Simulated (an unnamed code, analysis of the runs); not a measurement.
# Scatterers in a linear W chain, part 4 of 4

Wanted: T(E), conductance and thermopower of the chain with each of a few defects.

unnamed code; DFT PBE, plane waves, PAW; relaxation of a chain's period (the session's first sound run).

So far, conductance of the junction (G₀): step 5 (transmission between the leads, defect two W replaced by …) 0.957. Also channels at the energy nearest the Fermi level, one spin: step 3 (bands of the perfect wire) 6.

**7. Transmission, defect one atom moved sideways, not relaxed**

This step: DFT PBE, plane waves, PAW; transmission of a junction in a chain (unnamed code).

System of this step: linear W chain, one atom moved sideways, not relaxed. The cell holds 12 atoms: 12 W. Cell: a = 7.500 Å, b = 7.500 Å, c = 27.517 Å, α = 90.0°, β = 90.0°, γ = 90.0°. Regions: held atoms, 8 atoms (8 W); free atoms, 4 atoms (4 W). Vacuum lies along a and b. The structure's axis is c.

The transmission is computed for this geometry in the same way.

Input file input.yaml:

```yaml
crystal:
  lattice:
    - [7.5, 0.0, 0.0]
    - [0.0, 7.5, 0.0]
    - [0.0, 0.0, 27.5165638429]
  atoms:
    - { symbol: W, position: [0.5, 0.5, 0.0] }
    - { symbol: W, position: [0.5, 0.5, 0.083333333] }
    - { symbol: W, position: [0.5, 0.5, 0.166666667] }
    - { symbol: W, position: [0.5, 0.5, 0.25] }
    - { symbol: W, position: [0.5, 0.5, 0.333333333] }
    - { symbol: W, position: [0.5, 0.5, 0.416666667] }
    - { symbol: W, position: [0.66, 0.5, 0.5] }
    - { symbol: W, position: [0.5, 0.5, 0.583333333] }
    - { symbol: W, position: [0.5, 0.5, 0.666666667] }
    - { symbol: W, position: [0.5, 0.5, 0.75] }
    - { symbol: W, position: [0.5, 0.5, 0.833333333] }
    - { symbol: W, position: [0.5, 0.5, 0.916666667] }
kpoints:
  mp_grid: { grid: [1, 1, 5] }
scf:
  occupations: { method: fermi_dirac, width: 0.05 }
hamiltonian:
  xc: pbe
output:
  transmission:
    e_range: [-2, 2]
    de: 0.035
    kmesh: [1, 1]
    reduced_basis: true
    leads: [[11, 0]]
  dos: { projected: true, e_range: [-4, 3] }
  write_potential: true
  write_density: true
  volumetric_format: npy
```

Launch:

```console
$ dft run input.yaml --threads 4 --pin off --max-ram 8192MiB --backend cpu --events-out ev --progress --plain --runs-dir out
```

Numbers of over 12 decimals in the logs are rounded to 6 here.

The log of the run:

```text
[...]
Crystal: 12 atoms, lattice volume = 1547.807 Å³
Basis set: ecut = 420 eV, 30307 PW (Γ)
Bands: 101, of which v1, the nominal top of the filled ones, is band 84 counted from 1 (83 counted from 0)
Symmetry: 4 space group operations
[...]
k-points: 3 of 5
[...]
SCF iter   1: F=—  HF=-124549.184238 eV  |F-HF|=—  |Δ(HF+E_count)|=         —  Δρ=7.36e-3  dr2=7.51e0  ethr=1.77e-3  ⟨swp⟩=7.0  Hψ=1183  notcnv=0
[...]
SCF iter   9: F=-124549.431525 eV  HF=-124549.431525 eV  |F-HF|=2.31e-8  |Δ(HF+E_count)|=   1.16e-7  Δρ=1.17e-6  dr2=5.68e-8  ethr=5.95e-11  ⟨swp⟩=7.3  Hψ=867  notcnv=0
SCF 1 converged in 9 iterations: F = -124549.431525 eV  dr2 = 5.68e-8
[...]
transmission: 35 of 210 steps passed
transmission: 70 of 210 steps passed
[...]
transmission: 210 of 210 steps passed
[...]
SCF converged after 9 iterations
Free energy (F): -124549.431525 eV
[...]
Internal energy: -124549.218887 eV  (E = F + TS)
E sigma→0 (E₀):  -124549.325206 eV
Entropy (-TS):   -0.212638 eV (-17.720 meV/atom)
Fermi energy:    -1.210505 eV
[...]
--- Band table (eV) ---
  k-point 0: bands = [... 80 lower, -1.3793, -1.3580, -1.2694, -1.1753, -1.0565, -1.0335, -0.9655, -0.9459, ... 13 higher]
  k-point 1: bands = [... 80 lower, -1.4503, -1.3266, -1.3148, -1.1835, -1.1823, -1.0959, -1.0591, -0.9691, ... 13 higher]
  k-point 2: bands = [... 80 lower, -1.4548, -1.3927, -1.3904, -1.3237, -1.2627, -1.1391, -0.9644, -0.9216, ... 13 higher]
--- Transmission ---
  basis      : 497 plane waves across, 35 finite elements along
  points     : 1, standing for a mesh of 1 x 1
[...]
filled         : 5.6 meV over the level at which it is neutral
    channels       : 6.000000e0 a spin
[...]
junction   : crystal 0 to crystal 0, 0.45 to 25.67 Å
    transmission   : 4.361339e0 a spin
[...]
conductance    : 5.9671e14 S/m² at 300 K (6.0384e14 on every other energy)
[...]
resistance     : 4.6366e-4 Ω µm² beyond half of each lead's own
```

Wall time 50 s (4 threads of Arm Neoverse V1, shared host); peak memory 2.2 GiB; 3.1 min of CPU time.

This step gave:

* energy at zero smearing: -124549.3252 eV
* transmission at the energy nearest the Fermi level, one spin: 4.361
* step of the lead's Hamiltonian: 37.4 meV
* conductance of the junction: 4.332 G₀

The transmission, one spin by energy, zero at the Fermi level:

energy (eV), transmission, one spin and a bar from the least value:
```
   -2.000       1.22 
   -1.895       1.29 #
   -1.790       1.37 #
   -1.685       1.47 ##
   -1.615       1.55 ###
   -1.510       1.68 ####
   -1.405       1.85 ######
   -1.300       2.05 ########
   -1.195       2.31 ##########
   -1.090       2.61 #############
   -0.985       2.94 ################
   -0.915       3.12 ##################
   -0.810       3.23 ###################
   -0.705       3.12 ##################
   -0.600       3.51 ######################
   -0.495       3.67 #######################
   -0.390       3.80 #########################
   -0.285       4.00 ###########################
   -0.215       4.14 ############################
   -0.110       4.29 #############################
   -0.005       4.36 ##############################
    0.100       4.34 ##############################
    0.205       4.21 #############################
    0.310       4.03 ###########################
    0.415       3.84 #########################
    0.485       3.72 ########################
    0.590       3.55 ######################
    0.695       3.38 #####################
    0.800       3.22 ###################
    0.905       3.08 ##################
    1.010       2.97 #################
    1.115       2.89 ################
    1.185       2.85 ################
    1.290       2.79 ###############
    1.395       2.71 ##############
    1.500       2.61 #############
    1.605       2.49 ############
    1.710       2.36 ###########
    1.815       1.45 ##
    1.885       1.34 #
```

Table of open channels of the lead, one spin by energy, zero at the Fermi level:

```csv
energy (eV),"open channels of the lead, one spin"
-2.000,4
-1.895,4
-1.790,4
-1.685,4
-1.615,4
-1.510,4
-1.405,4
-1.300,4
-1.195,4
-1.090,4
-0.985,4
-0.915,4
-0.810,4
-0.705,5
-0.600,6
-0.495,6
-0.390,6
-0.285,6
-0.215,6
-0.110,6
-0.005,6
0.100,6
0.205,6
0.310,6
0.415,6
0.485,6
0.590,6
0.695,6
0.800,6
0.905,6
1.010,6
1.115,6
1.185,6
1.290,6
1.395,6
1.500,6
1.605,6
1.710,6
1.815,4
1.885,4
```

Projected DOS an atom over height of the atomic layer and energy from the Fermi level. Layers: W W W W W W W W W W W W (hydrogen named only where alone); broadened by a Gaussian of 0.15 eV, since few k-points sample the long cell.

Ten even steps from '_' (0.07 states/eV) to '@' (3.96 states/eV), each cell a mean:
```
::::....--::..::--....::
--++==::++++--++++::==++
--====--==++==++==--====
++--++==--++%%++--==++--
======++--**%%**--++====
++========++@@++========
++++++++++**@@**++++++++
**##**##############**##
##%%##%%**********%%##%%
==----==--==##==--==----
::..::::..==++==..::::..
--::--::::======::::--::
--::::::----------::::::
--====--++==::==++--====
::====::----..----::====
--::..::--::..::--::..::
--::..::--::..::--::..::
..::====--......--====::
======--::......::--====
......______..______....
________________________
..______..........______
```
Columns: height of the atomic layer (Å) from 0 to 25.2; rows upwards: energy from the Fermi level (eV) from -3.98 to 1.47.

The conductance is 4.33 G₀, with 6 channels a spin open in the lead. The lead's Hamiltonian steps by 37.4 meV, which the program calls too much for a lead. The largest term of the program's error estimate is 7 %.

**8. Landauer integrals**

This step: Landauer integrals over the computed T(E), interpolated linearly between its energies (analysis of the runs above).

Numbers from this step:

```yaml
conductance_at_300_k_interpolated_from_t_e: 4.329 G₀
thermopower_at_300_k: 0.8269 μV/K
lorenz_number_over_l0: 0.9894
```

T(E) held rigid; rough near sharp steps of T(E). Table of conductance at 300 K by shift of the leads' level:

```csv
shift of the leads' level (eV),conductance at 300 K (G₀)
-1.65,1.51
-1.55,1.63
-1.40,1.86
-1.30,2.06
-1.20,2.30
-1.10,2.58
-0.95,3.02
-0.85,3.16
-0.75,3.09
-0.65,3.33
-0.50,3.66
-0.40,3.79
-0.30,3.97
-0.15,4.24
-0.05,4.33
0.05,4.28
0.15,4.26
0.30,4.05
0.40,3.87
0.50,3.70
0.65,3.45
0.75,3.29
0.85,3.15
0.95,3.03
1.10,2.90
1.20,2.84
1.30,2.78
1.40,2.71
1.55,2.55
1.65,2.40
```

T(E) held rigid; rough near sharp steps of T(E). Thermopower at 300 K against shift of the leads' level:

```csv
shift of the leads' level (eV),thermopower at 300 K (μV/K)
-1.6,-5.71
-1.4,-7.01
-1.2,-8.35
-1.0,-7.26
-0.8,2.47
-0.6,-5.44
-0.4,-2.96
-0.2,-3.01
0.0,0.827
0.2,2.28
0.4,3.34
0.6,3.40
0.8,3.20
1.0,2.29
1.2,1.51
1.4,2.38
1.6,4.36
```

The two levels move by half the bias each and T(E) is held rigid. Current from the zero-bias T(E) against bias:

```csv
bias (V),current from the zero-bias T(E) (μA)
0.000,0
0.100,33.5
0.200,66.8
0.300,99.9
0.400,133
0.500,165
0.600,196
0.700,227
0.800,257
0.900,286
1.000,315
1.100,343
1.200,371
1.300,397
1.400,423
1.500,448
1.600,473
1.700,497
1.800,522
1.900,545
2.000,569
```

The thermopower is 0.827 μV/K. The Lorenz ratio is 0.99, where the Wiedemann-Franz law gives 1. Moving the level by up to 0.1 eV either way gives -1.6 to 1.1 μV/K.

**9. The same system on other settings**

This step: DFT PBE, plane waves, PAW; transmission of a junction in a chain; changed: scf.occupations.width = null, scf.occupations.method = "tetrahedron_uncorrected", total_charge = -1 (unnamed code).

System of this step: linear W chain, two W replaced by Ag, 3 periods apart. The cell holds 12 atoms: 10 W and 2 Ag. Cell: a = 7.500 Å, b = 7.500 Å, c = 26.905 Å, α = 90.0°, β = 90.0°, γ = 90.0°. Regions: held atoms, 8 atoms (7 W and 1 Ag); free atoms, 4 atoms (3 W and 1 Ag). Vacuum lies along a and b. The structure's axis is c. The cell carries charge −1.

The atoms of the transmission run (two W replaced by Ag, 3 periods apart) are kept and the input is varied, to see whether the result depends on it. The ELF is not written this time.

input.yaml, the sections that differ from step 7:

```yaml
crystal:
  lattice:
    - [7.5, 0.0, 0.0]
    - [0.0, 7.5, 0.0]
    - [0.0, 0.0, 26.9045638429]
  atoms:
    - { symbol: W, position: [0.5, 0.5, -2.0e-10] }
    - { symbol: W, position: [0.5, 0.5, 0.0852289228] }
    - { symbol: W, position: [0.5, 0.5, 0.1704578453] }
    - { symbol: W, position: [0.5, 0.5, 0.2556867678] }
    - { symbol: W, position: [0.5, 0.5, 0.3299487579] }
    - { symbol: Ag, position: [0.5, 0.5, 0.4170701207] }
    - { symbol: W, position: [0.5, 0.5, 0.5045787001] }
    - { symbol: W, position: [0.5, 0.5, 0.5769728305] }
    - { symbol: Ag, position: [0.5, 0.5, 0.6647710773] }
    - { symbol: W, position: [0.5, 0.5, 0.7443132323] }
    - { symbol: W, position: [0.5, 0.5, 0.8295421547] }
    - { symbol: W, position: [0.5, 0.5, 0.9147710772] }
scf:
  occupations: { method: tetrahedron_uncorrected }
total_charge: -1
# kpoints, hamiltonian, output: as in step 7
```

The log of the run:

```text
[...]
Crystal: 12 atoms, lattice volume = 1513.382 Å³
Basis set: ecut = 420 eV, 29593 PW (Γ)
Bands: 108, of which v1, the nominal top of the filled ones, is band 90 counted from 1 (89 counted from 0)
Symmetry: 8 space group operations
[...]
k-points: 3 of 5 (time reversal used)
[...]
SCF iter   1: F=—  HF=-118970.137725 eV  |F-HF|=—  |Δ(HF+E_count)|=         —  Δρ=3.05e-2  dr2=2.17e2  ethr=1.77e-3  ⟨swp⟩=7.3  Hψ=1249  notcnv=0
[...]
SCF iter  49: F=-118966.711663 eV  HF=-118966.711663 eV  |F-HF|=1.41e-9  |Δ(HF+E_count)|=  1.16e-10  Δρ=2.27e-7  dr2=1.76e-9  ethr=5.59e-11  ⟨swp⟩=7.7  Hψ=959  notcnv=0
SCF 1 converged in 49 iterations: F = -118966.711663 eV  dr2 = 1.76e-9
[...]
transmission: 34 of 204 steps passed
transmission: 68 of 204 steps passed
[...]
transmission: 204 of 204 steps passed
[...]
Second SCF, for the conductance: iteration 1, dr2 5.051e-2 eV
Second SCF, for the conductance: iteration 2, dr2 2.420e-2 eV
Second SCF, for the conductance: iteration 3, dr2 1.266e-2 eV
Second SCF, for the conductance: iteration 4, dr2 5.612e-3 eV
Second SCF, for the conductance: iteration 5, dr2 1.781e-3 eV
Second SCF, for the conductance: iteration 6, dr2 3.827e-4 eV
Second SCF, for the conductance: iteration 7, dr2 1.593e-4 eV
Second SCF, for the conductance: iteration 8, dr2 3.988e-5 eV
Second SCF, for the conductance: iteration 9, dr2 1.062e-5 eV
Second SCF, for the conductance: iteration 10, dr2 2.620e-6 eV
Second SCF, for the conductance: iteration 11, dr2 1.795e-6 eV
Second SCF, for the conductance: iteration 12, dr2 6.700e-7 eV
Second SCF, for the conductance: iteration 13, dr2 3.409e-7 eV
Second SCF, for the conductance: iteration 14, dr2 1.759e-7 eV
Second SCF, for the conductance: iteration 15, dr2 6.202e-8 eV
transmission: 34 of 204 steps passed
transmission: 68 of 204 steps passed
[...]
transmission: 204 of 204 steps passed
SCF converged after 49 iterations
Free energy (F): -118966.711663 eV
[...]
Internal energy: -118966.711489 eV  (E = F + TS)
E sigma→0 (E₀):  -118966.711663 eV
Entropy (-TS):   -0.000173 eV (-0.014 meV/atom)
Fermi energy:    -0.857848 eV
[...]
--- Band table (eV) ---
  k-point 0: bands = [... 86 lower, -0.9836, -0.8588, -0.8270, -0.8270, -0.8232, -0.7208, -0.4547, -0.3712, ... 14 higher]
  k-point 1: bands = [... 86 lower, -0.9842, -0.9026, -0.8584, -0.8581, -0.8581, -0.8228, -0.4788, -0.3713, ... 14 higher]
  k-point 2: bands = [... 86 lower, -1.0140, -0.9851, -0.9069, -0.9069, -0.8579, -0.8221, -0.4738, -0.3714, ... 14 higher]
--- Transmission ---
  basis      : 497 plane waves across, 34 finite elements along
  points     : 1, standing for a mesh of 1 x 1
  filling    : by a second SCF (15 iterations) under fermi_dirac of width 0.025852 eV on a mesh of 1 x 1 x 10, whose Fermi level is -0.846953 eV
[...]
filled         : 44.5 meV over the level at which it is neutral
    channels       : 6.000000e0 a spin
[...]
junction   : crystal 0 to crystal 0, 0.45 to 25.06 Å
    transmission   : 9.198633e-1 a spin
[...]
conductance    : 1.2645e14 S/m² at 300 K (1.2642e14 on every other energy)
[...]
resistance     : 6.6986e-3 Ω µm² beyond half of each lead's own
```

Run time: 2.4 min. Hardware: 4 threads; peak memory 3.4 GiB; 8.8 min of CPU time.

This step gave:

```
transmission at the energy nearest the Fermi level, one spin : 0.9199
step of the lead's Hamiltonian                               : 42.5 meV
conductance of the junction                                  : 0.9180 G₀
```

Transmission, one spin against energy, zero at the Fermi level:

energy (eV), transmission, one spin and a bar:
```
   -2.000       1.15 ###############
   -1.895       1.13 ###############
   -1.790       1.39 ###################
   -1.755       1.78 ########################
   -1.685       1.33 ##################
   -1.615       1.12 ###############
   -1.510       1.06 ##############
   -1.405       1.04 ##############
   -1.300       1.03 #############
   -1.195       1.03 #############
   -1.090       1.03 #############
   -0.985       1.03 #############
   -0.915       1.03 #############
   -0.810       1.03 #############
   -0.705       1.02 #############
   -0.600       1.02 #############
   -0.495       1.01 #############
   -0.390       1.00 #############
   -0.285       0.99 #############
   -0.215       0.97 #############
   -0.110       0.95 ############
   -0.005       0.92 ############
    0.100       0.89 ###########
    0.205       0.85 ###########
    0.310       0.81 ##########
    0.415       0.77 ##########
    0.485       0.74 #########
    0.590       0.71 #########
    0.695       0.67 ########
    0.800       0.65 ########
    0.905       0.64 ########
    1.010       0.66 ########
    1.115       0.73 #########
    1.185       0.81 ##########
    1.290       1.03 #############
    1.395       1.38 ###################
    1.500       1.75 ########################
    1.605       1.98 ###########################
    1.710       2.16 ##############################
    1.815       0.33 ###
    1.885       0.11
```

Open channels of the lead, one spin against energy, zero at the Fermi level:

```csv
energy (eV),"open channels of the lead, one spin"
-2.000,4
-1.790,4
-1.615,4
-1.405,4
-1.195,4
-0.985,4
-0.810,4
-0.600,6
-0.390,6
-0.215,6
-0.005,6
0.205,6
0.415,6
0.590,6
0.800,6
1.010,6
1.185,6
1.395,6
1.605,6
1.815,4
```

It took 2.4 min against 61 s for the run it varies, and the conductance is 0.918 G₀ against 0.957 G₀.

Side by side:

```csv
quantity,this run,the run it varies,difference
"transmission at the energy nearest the Fermi level, one spin",0.91986,0.95867,-0.0388
conductance of the junction (G₀),0.91801,0.95721,-0.0392
```

**10. Summary of results**

```
conductance of the perfect wire                    : 6.00 G₀
conductance, two W replaced by Ag, 3 periods apart : 0.957 G₀
thermopower, two W replaced by Ag, 3 periods apart : 1.96 μV/K
conductance, one atom moved sideways, not relaxed  : 4.33 G₀
thermopower, one atom moved sideways, not relaxed  : 0.827 μV/K
```

**Reading.** The lowest conductance comes with two W replaced by Ag, 3 periods apart (0.957 G₀) and the highest with one atom moved sideways, not relaxed (4.33 G₀). With two W replaced by Ag, 3 periods apart, 16 % of the conductance of that run's own lead (6.00 G₀) is left, so it blocks most of the current. With one atom moved sideways, not relaxed, 72 % of the conductance of that run's own lead (5.98 G₀) is left. Transport is coherent and elastic here: the atoms are frozen, so scattering by vibrations plays no part. The free region is short: held atoms still bear up to 11.9 eV/Å after a relaxation, and in that cell it isn't centred on the defect. Spin-orbit coupling is left out, which matters for the bands of heavy atoms. In 3 runs the program finds the step of the lead's Hamiltonian too large, so longer leads may change the transmission. A junction with open d shells ran without spin, and none was tried there; atoms at the junction may want a moment. The lead's cell of one atom keeps the chain straight and evenly spaced; a zigzag or dimerised form may lie lower.

[Logs are printed without paths, hosts, clocks, repeated set-up lines and the standing remarks that a program may print on its own settings, such as how far it seeks lower states.]

[Hosts, paths, dates, database ids (printed as entryN), source tags and the programs' standing remarks are cut or masked in the printed files.]
